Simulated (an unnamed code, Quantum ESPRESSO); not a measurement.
# STM maps of Cu(100), 3 layers, 2×2 cell, C on a bridge site, part 2 of 4

Wanted: constant-height and constant-current maps of Cu(100), 3 layers, 2×2 cell, C on a bridge site.

Quantum ESPRESSO 7.5; plane-wave DFT, LDA, GBRV ultrasoft pseudopotentials; geometry and cross-check by the unnamed code with PAW datasets.

So far. Step 2 (Relaxation with the unnamed code): The relaxation lowers the energy by 63 meV an atom. Held were the atoms numbered 1, 2, 3 and 4; the forces quoted are those on the free ones.

**3. SCF with pw.x**

The faces differ, yet the run goes without a dipole correction: the window maps sit close to the surface, but its vacuum levels are no clean work functions.

Level of this step: plane-wave DFT, LDA, GBRV ultrasoft pseudopotentials (Quantum ESPRESSO 7.5).

scf.in reads:

```
&control
  prefix = 'scf'
  outdir = './out'
  pseudo_dir = './pseudo'
  calculation = 'scf'
  tprnfor = .true.
/
&system
  ibrav = 0
  nat = 13
  ntyp = 2
  ecutwfc = 40
  ecutrho = 200
  occupations = 'smearing'
  smearing = 'gaussian'
  degauss = 0.01
/
&electrons
  conv_thr = 1e-07
  mixing_beta = 0.4
  electron_maxstep = 120
  mixing_mode = 'local-TF'
/
ATOMIC_SPECIES
  Cu  63.5460  cu_lda_v1.2.uspp.F.UPF
  C   12.0110  c_lda_v1.2.uspp.F.UPF
CELL_PARAMETERS angstrom
  5.10531096020000 0.00000000000000 0.00000000000000
  0.00000000000000 5.10531096020000 0.00000000000000
  0.00000000000000 0.00000000000000 20.61000000000000
ATOMIC_POSITIONS crystal
  Cu  0.000000000000 0.000000000000 0.363901018900
  Cu  0.000000000000 0.500000000000 0.363901018900
  Cu  0.500000000000 0.000000000000 0.363901018900
  Cu  0.500000000000 0.500000000000 0.363901018900
  Cu  0.250000000000 0.249170765928 0.450062624627
  Cu  0.250000000000 0.750829234072 0.450062624627
  Cu  0.750000000000 0.250202087067 0.449502379770
  Cu  0.750000000000 0.749797912933 0.449502379770
  Cu  -0.017362467417 0.000000000000 0.538278449291
  Cu  -0.001279779258 0.500000000000 0.537447604733
  Cu  0.517362467417 0.000000000000 0.538278449291
  Cu  0.501279779258 0.500000000000 0.537447604733
  C   0.250000000000 0.000000000000 0.594366297196
K_POINTS automatic
  4 4 1 0 0 0
```

The run is started by

```sh
OMP_NUM_THREADS=1 mpirun -n 4 pw.x -nk 1 -in scf.in > scf.out
```

The log of the run:

```text
Program PWSCF v.7.5 starts
[citation notice left out]

     Parallel version (MPI & OpenMP), running on       4 processor cores
     Number of MPI processes:                 4
     Threads/MPI process:                     1

     MPI processes distributed on     1 nodes
[...]
Current dimensions of program PWSCF are:
     Max number of different atomic species (ntypx) = 10
     Max number of k-points (npk) =  40000
     Max angular momentum in pseudopotentials (lmaxx) =  4
     Message from routine setup:
     using ibrav=0 with symmetry is DISCOURAGED, use correct ibrav instead

     R & G space division:  proc/nbgrp/npool/nimage =       4
     Subspace diagonalization in iterative solution of the eigenvalue problem:
     a serial algorithm will be used

     Parallelization info
     --------------------
     sticks:   dense  smooth     PW     G-vecs:    dense   smooth      PW
     Min         370     298     85                43304    31004    4783
     Max         371     302     86                43319    31006    4794
     Sum        1481    1201    341               173239   124021   19145

     Using Slab Decomposition

     bravais-lattice index     =            0
     lattice parameter (alat)  =       9.6476  a.u.
     unit-cell volume          =    3625.0917 (a.u.)^3
     number of atoms/cell      =           13
     number of atomic types    =            2
     number of electrons       =       232.00
     number of Kohn-Sham states=          139
     kinetic-energy cutoff     =      40.0000  Ry
     charge density cutoff     =     200.0000  Ry
     scf convergence threshold =      1.0E-07
     mixing beta               =       0.4000
     number of iterations used =            8  local-TF  mixing
     Exchange-correlation= SLA  PZ   NOGX NOGC
                           (   1   1   0   0   0   0   0)

     celldm(1)=   9.647639  celldm(2)=   0.000000  celldm(3)=   0.000000
     celldm(4)=   0.000000  celldm(5)=   0.000000  celldm(6)=   0.000000

     crystal axes: (cart. coord. in units of alat)
               a(1) = (   1.000000   0.000000   0.000000 )
               a(2) = (   0.000000   1.000000   0.000000 )
               a(3) = (   0.000000   0.000000   4.036973 )

     reciprocal axes: (cart. coord. in units 2 pi/alat)
               b(1) = (  1.000000  0.000000  0.000000 )
               b(2) = (  0.000000  1.000000  0.000000 )
               b(3) = (  0.000000  0.000000  0.247710 )

     PseudoPot. # 1 for Cu read from file:
     ./pseudo/cu_lda_v1.2.uspp.F.UPF
     Pseudo is Ultrasoft + core correction, Zval = 19.0
     Generated by new atomic code, or converted to UPF format
     Using radial grid of  867 points,  6 beta functions with:
                l(1) =   0
                l(2) =   0
                l(3) =   1
                l(4) =   1
                l(5) =   2
                l(6) =   2
     Q(r) pseudized with  8 coefficients,  rinner =    1.150   1.150   1.150
                                                       1.150   1.150

     PseudoPot. # 2 for C  read from file:
     ./pseudo/c_lda_v1.2.uspp.F.UPF
     Pseudo is Ultrasoft + core correction, Zval =  4.0
     Generated by new atomic code, or converted to UPF format
     Using radial grid of  721 points,  4 beta functions with:
                l(1) =   0
                l(2) =   0
                l(3) =   1
                l(4) =   1
     Q(r) pseudized with  8 coefficients,  rinner =    1.100   1.100   1.100

     atomic species   valence    mass     pseudopotential
     Cu               19.00    63.54600     Cu( 1.00)
     C                 4.00    12.01100     C ( 1.00)

      4 Sym. Ops. (no inversion) found ( 2 have fractional translation)

   Cartesian axes

     site n.     atom                  positions (alat units)
         1        Cu     tau(   1) = (   0.0000000   0.0000000   1.4690584  )
         2        Cu     tau(   2) = (   0.0000000   0.5000000   1.4690584  )
         3        Cu     tau(   3) = (   0.5000000   0.0000000   1.4690584  )
         4        Cu     tau(   4) = (   0.5000000   0.5000000   1.4690584  )
         5        Cu     tau(   5) = (   0.2500000   0.2491708   1.8168904  )
         6        Cu     tau(   6) = (   0.2500000   0.7508292   1.8168904  )
         7        Cu     tau(   7) = (   0.7500000   0.2502021   1.8146288  )
         8        Cu     tau(   8) = (   0.7500000   0.7497979   1.8146288  )
         9        Cu     tau(   9) = (  -0.0173625   0.0000000   2.1730153  )
        10        Cu     tau(  10) = (  -0.0012798   0.5000000   2.1696612  )
        11        Cu     tau(  11) = (   0.5173625   0.0000000   2.1730153  )
        12        Cu     tau(  12) = (   0.5012798   0.5000000   2.1696612  )
        13        C      tau(  13) = (   0.2500000   0.0000000   2.3994404  )

     number of k points=     9  Gaussian smearing, width (Ry)=  0.0100
                       cart. coord. in units 2pi/alat
        k(    1) = (   0.0000000   0.0000000   0.0000000), wk =   0.1250000
        k(    2) = (   0.0000000   0.2500000   0.0000000), wk =   0.2500000
        k(    3) = (   0.0000000  -0.5000000   0.0000000), wk =   0.1250000
        k(    4) = (   0.2500000   0.2500000   0.0000000), wk =   0.5000000
        k(    5) = (   0.2500000  -0.5000000   0.0000000), wk =   0.2500000
        k(    6) = (  -0.5000000  -0.5000000   0.0000000), wk =   0.1250000
        k(    7) = (   0.2500000   0.0000000   0.0000000), wk =   0.2500000
        k(    8) = (  -0.5000000   0.0000000   0.0000000), wk =   0.1250000
        k(    9) = (  -0.5000000   0.2500000   0.0000000), wk =   0.2500000

     Dense  grid:   173239 G-vectors     FFT dimensions: (  48,  45, 180)

     Smooth grid:   124021 G-vectors     FFT dimensions: (  40,  40, 160)

     Initial potential from superposition of free atoms

     starting charge     219.9999, renormalised to     232.0000

     negative rho (up, down):  7.550E-04 0.000E+00
     Starting wfcs are  160 randomized atomic wfcs

     Self-consistent Calculation

     iteration #  1     ecut=    40.00 Ry     beta= 0.40
     Davidson diagonalization with overlap
     ethr =  1.00E-02,  avg # of iterations =  9.9

     negative rho (up, down):  1.671E-01 0.000E+00

     total energy              =   -4834.20002949 Ry
     estimated scf accuracy    <     155.37254910 Ry

[...]
-1.4909  -1.4488  -1.4392  -1.3967  -1.3652  -1.3242  -1.3034  -1.2578
    -1.2248  -1.2122  -1.2025  -1.1396  -1.0945  -1.0459  -1.0144  -0.9497
    -0.9350   0.0790   0.1276   0.4437   0.7109   0.8904   1.2597   2.0604
     2.4562   2.8050   3.0647   3.4447   3.9304   4.2052   5.0440   5.0673
     5.6530   6.0942   6.4081   6.4324   6.7228   7.0262   7.8554   8.1218
     8.1841   8.4329   8.8299

          k = 0.0000-0.5000 0.0000 ( 15484 PWs)   bands (ev):

  -111.9425-111.9347-111.3643-111.3642-111.2369-111.2367-110.9284-110.9234
  -110.8758-110.8709-110.8101-110.8052 -70.0640 -70.0110 -69.6710 -69.6635
   -69.5981 -69.5636 -69.2234 -69.2216 -69.1993 -69.1993 -69.1937 -69.1933
   -69.0838 -69.0817 -69.0789 -69.0778 -69.0688 -69.0687 -68.8196 -68.7823
   -68.7778 -68.7630 -68.7619 -68.7477 -68.7435 -68.7423 -68.7377 -68.7086
   -68.7051 -68.6857 -68.6815 -68.6659 -68.6612 -68.6500 -68.6291 -68.6247
    -9.9453  -6.6881  -6.4575  -4.6761  -4.3977  -4.2457  -4.2070  -4.0428
    -4.0183  -3.8129  -3.7773  -3.7761  -3.7464  -3.6445  -3.5663  -3.4793
    -3.4079  -3.3796  -3.2559  -3.1671  -2.9622  -2.9449  -2.8855  -2.8657
    -2.8171  -2.7037  -2.6874  -2.6089  -2.4871  -2.4277  -2.3792  -2.3716
    -2.3589  -2.2201  -2.1894  -2.1404  -2.1133  -2.0790  -2.0744  -2.0354
    -2.0312  -1.9688  -1.9254  -1.9216  -1.8825  -1.8793  -1.7495  -1.7096
    -1.6080  -1.5648  -1.5603  -1.4619  -1.4154  -1.4111  -1.3633  -1.3350
    -1.3124  -1.3114  -1.2847  -1.1897  -1.0847  -1.0481  -1.0428  -1.0007
    -0.9389   0.0659   0.3908   0.4726   1.3297   1.3667   1.5119   1.6157
     2.1875   2.2988   3.1136   4.0888   4.0890   4.1303   4.7692   5.9037
     5.9060   6.5616   6.7237   7.0920   7.1618   7.3203   7.3333   7.5619
     7.8166   7.9085   7.9323

          k = 0.2500 0.2500 0.0000 ( 15464 PWs)   bands (ev):

  -111.9420-111.9352-111.3660-111.3624-111.2386-111.2351-110.9277-110.9242
  -110.8750-110.8716-110.8094-110.8059 -70.0593 -70.0154 -69.6709 -69.6645
   -69.5956 -69.5666 -69.2395 -69.2118 -69.2056 -69.1919 -69.1878 -69.1864
   -69.1037 -69.0810 -69.0765 -69.0745 -69.0705 -69.0608 -68.8112 -68.7902
   -68.7870 -68.7704 -68.7545 -68.7472 -68.7442 -68.7329 -68.7298 -68.7136
   -68.7001 -68.6850 -68.6820 -68.6648 -68.6614 -68.6585 -68.6285 -68.6254
    -9.9083  -7.2013  -5.2122  -5.0348  -4.8077  -4.3933  -4.2806  -4.0689
    -4.0405  -3.9752  -3.8531  -3.7448  -3.6620  -3.5533  -3.4902  -3.4609
    -3.4089  -3.2902  -3.1947  -3.1612  -3.0322  -2.9602  -2.9250  -2.7762
    -2.7019  -2.6909  -2.6595  -2.5664  -2.5436  -2.4907  -2.4233  -2.3509
    -2.3464  -2.3030  -2.2642  -2.1907  -2.1414  -2.1053  -2.0582  -1.9598
    -1.9383  -1.8925  -1.8404  -1.8283  -1.7759  -1.6915  -1.5995  -1.5665
    -1.5450  -1.5248  -1.5008  -1.4942  -1.4635  -1.3902  -1.3594  -1.3386
    -1.3275  -1.2991  -1.2280  -1.1572  -1.1296  -1.0879  -1.0732  -1.0186
    -0.9583  -0.5525  -0.3353   0.1558   0.3979   1.0889   1.5505   1.9580
     2.6602   3.3873   3.4623   3.9143   4.4315   4.5093   4.9250   5.6848
     6.0056   6.3118   6.6672   6.8968   7.0484   7.1881   7.4932   8.2573
     8.4529   8.5851   8.6754

          k = 0.2500-0.5000 0.0000 ( 15482 PWs)   bands (ev):

  -111.9420-111.9352-111.3643-111.3642-111.2369-111.2367-110.9276-110.9241
  -110.8751-110.8716-110.8094-110.8059 -70.0592 -70.0154 -69.6705 -69.6641
   -69.5956 -69.5666 -69.2234 -69.2216 -69.1993 -69.1992 -69.1900 -69.1896
   -69.0838 -69.0817 -69.0788 -69.0778 -69.0726 -69.0724 -68.8112 -68.7816
   -68.7784 -68.7703 -68.7546 -68.7471 -68.7442 -68.7416 -68.7384 -68.7136
   -68.7000 -68.6850 -68.6821 -68.6652 -68.6619 -68.6585 -68.6285 -68.6254
    -9.8610  -6.3549  -6.2078  -4.8136  -4.5981  -4.3509  -4.2576  -3.9270
    -3.8824  -3.8482  -3.7382  -3.7134  -3.6184  -3.5716  -3.4333  -3.3583
    -3.3259  -3.2567  -3.2196  -3.1263  -3.0211  -2.9666  -2.9617  -2.8572
    -2.8200  -2.7296  -2.7187  -2.6382  -2.5620  -2.5208  -2.4238  -2.3228
    -2.3131  -2.2960  -2.2579  -2.2373  -2.2059  -2.1377  -2.1027  -2.0353
    -1.9845  -1.9367  -1.9260  -1.9047  -1.8984  -1.8593  -1.8115  -1.8033
    -1.6314  -1.5732  -1.5657  -1.5446  -1.5276  -1.5273  -1.4860  -1.4435
    -1.3914  -1.3482  -1.2899  -1.2286  -1.1324  -1.1241  -1.1209  -0.9902
    -0.9517  -0.7328  -0.5762  -0.0066   0.6727   0.9517   1.1297   2.2459
     2.6401   3.1416   4.0406   4.5182   4.5622   4.8209   5.3813   6.4097
     6.5190   6.9181   7.0592   7.4011   7.4880   7.6227   7.6867   7.8086
     7.9423   8.0265   8.2902

          k =-0.5000-0.5000 0.0000 ( 15516 PWs)   bands (ev):

  -111.9415-111.9357-111.3642-111.3641-111.2370-111.2367-110.9259-110.9259
  -110.8734-110.8734-110.8078-110.8075 -70.0532 -70.0211 -69.6698 -69.6647
   -69.5923 -69.5702 -69.2233 -69.2215 -69.1992 -69.1991 -69.1861 -69.1857
   -69.0838 -69.0817 -69.0788 -69.0778 -69.0766 -69.0765 -68.7908 -68.7907
   -68.7801 -68.7799 -68.7458 -68.7455 -68.7400 -68.7399 -68.7343 -68.7340
   -68.6836 -68.6835 -68.6811 -68.6776 -68.6637 -68.6633 -68.6271 -68.6267
    -9.7712  -5.7799  -5.4868  -5.4681  -5.2814  -4.4078  -4.0672  -3.8138
    -3.7196  -3.6784  -3.6374  -3.6298  -3.5645  -3.4966  -3.2929  -3.2802
    -3.2457  -3.1821  -3.1328  -3.1204  -3.1066  -3.1020  -3.0131  -2.9766
    -2.8259  -2.7192  -2.6980  -2.6944  -2.6309  -2.6033  -2.5381  -2.4393
    -2.3777  -2.2898  -2.2817  -2.1774  -2.0581  -2.0533  -2.0163  -2.0135
    -1.9964  -1.9653  -1.9632  -1.9168  -1.8950  -1.8917  -1.7821  -1.7812
    -1.7605  -1.7223  -1.7175  -1.7082  -1.6693  -1.6654  -1.6483  -1.6377
    -1.5713  -1.4486  -1.3783  -1.3549  -1.3259  -1.2201  -1.1580  -1.1579
    -1.1079  -0.7631  -0.4167  -0.3222  -0.0403   0.7086   1.3737   2.1655
     2.4961   3.5797   3.7839   4.9208   5.4091   5.8591   6.3490   7.3006
     7.5781   7.7170   7.7456   7.9712   8.0110   8.0116   8.1928   8.5046
     8.7236   8.7358   8.8263

[...]
the Fermi energy is     0.4092 ev

!    total energy              =   -4853.32177460 Ry
     estimated scf accuracy    <       0.00000002 Ry
     smearing contrib. (-TS)   =      -0.00528783 Ry
     internal energy E=F+TS    =   -4853.31648677 Ry

     The total energy is F=E-TS. E is the sum of the following terms:
     one-electron contribution =  -29335.26033431 Ry
     hartree contribution      =   14675.55211728 Ry
     xc contribution           =    -461.47712734 Ry
     ewald contribution        =   10267.86885760 Ry

     convergence has been achieved in  20 iterations

     negative rho (up, down):  3.726E-04 0.000E+00

     Forces acting on atoms (cartesian axes, Ry/au):

     atom    1 type  1   force =     0.00165710    0.00000000    0.02330783
     atom    2 type  1   force =     0.00009604   -0.00000000    0.02190551
     atom    3 type  1   force =    -0.00165710   -0.00000000    0.02330783
     atom    4 type  1   force =    -0.00009604    0.00000000    0.02190551
     atom    5 type  1   force =     0.00000000    0.00024440   -0.00163844
     atom    6 type  1   force =    -0.00000000   -0.00024440   -0.00163844
     atom    7 type  1   force =    -0.00000000   -0.00050516    0.00055075
     atom    8 type  1   force =     0.00000000    0.00050516    0.00055075
     atom    9 type  1   force =     0.00685303    0.00000000   -0.00673419
     atom   10 type  1   force =    -0.00039917    0.00000000   -0.02095189
     atom   11 type  1   force =    -0.00685303    0.00000000   -0.00673419
     atom   12 type  1   force =     0.00039917    0.00000000   -0.02095189
     atom   13 type  2   force =     0.00000000    0.00000000   -0.03287914

     Total force =     0.064825     Total SCF correction =     0.001416

[...]
=------------------------------------------------------------------------------=
   JOB DONE.
=------------------------------------------------------------------------------=
```

This step gave:

```
free energy             : -66032.8067 eV
energy at zero smearing : -66032.7707 eV
Fermi energy            : 0.4092 eV
```

**4. Potential by pp.x**

The electrostatic potential (plot_num = 11) is written and averaged over planes.

pot.in reads:

```
&inputpp
  prefix = 'scf'
  outdir = './out'
  filplot = 'pot.dat'
  plot_num = 11
/
```

The run is started by

```sh
OMP_NUM_THREADS=1 mpirun -n 4 pp.x -in pot.in > pot.out
```

The log of the run:

```text
[banner, memory and clock lines left out]
Program POST-PROC v.7.5 starts

          URL

     ./out/scf.save/

     IMPORTANT: XC functional enforced from input :
     Exchange-correlation= PZ
                           (   1   1   0   0   0   0   0)
     Any further DFT definition will be discarded
     Please, verify this is what you really want

     negative rho (up, down):  3.726E-04 0.000E+00

     Calling punch_plot, plot_num =  11
     Writing data to file  pot.dat
     Message from routine chdens:
     namelist plot not found or invalid, exiting
```

Numbers from this step:

| Property | Result |
| --- | --- |
| slope of the potential above | -0.07441 eV/Å |
| upper vacuum line continued to the top atoms, over the Fermi level | 5.954 eV |
| slope of the potential below | -0.07455 eV/Å |
| lower vacuum line continued to the bottom atoms, over the Fermi level | 4.773 eV |

Electrostatic potential energy of an electron; zero at the Fermi level. The potential energy, planar mean by z:

```csv
z (Å),"potential energy, planar mean (eV)"
0.0,5.33
0.5,5.29
1.0,5.26
1.5,5.22
2.0,5.18
2.5,5.15
3.0,5.11
3.5,5.07
4.0,5.03
4.5,4.98
5.0,4.90
5.5,4.72
6.0,4.13
6.5,2.08
7.0,-6.55
7.5,-19.8
8.0,-6.92
8.5,-1.94
9.0,-15.1
9.5,-16.4
10.0,-2.13
10.5,-4.64
11.0,-19.6
11.5,-10.0
12.0,-0.907
12.5,1.82
13.0,4.86
13.5,5.63
14.0,5.77
14.5,5.78
15.0,5.75
15.5,5.71
16.0,5.67
16.5,5.64
17.0,5.60
17.5,5.56
18.0,5.53
18.5,5.49
19.0,5.45
19.5,5.41
20.0,5.38
```

The vacuum slopes by 74 meV/Å, alike on both sides: the field of the images of an uncorrected polar slab, so these levels are no clean work functions.

(Part 2 of 4 ends here.)

[Logs are printed without paths, hosts, clocks, repeated set-up lines and the standing remarks that a program may print on its own settings, such as how far it seeks lower states.]

[Hosts, paths, dates, database ids (printed as entryN), source tags and the programs' standing remarks are cut or masked in the printed files.]

[Maps of the electrostatic potential energy from the unnamed code leave out the sawtooth potential of an applied field or a dipole correction, so their vacuum need not be flat; planar profiles and work functions include it.]
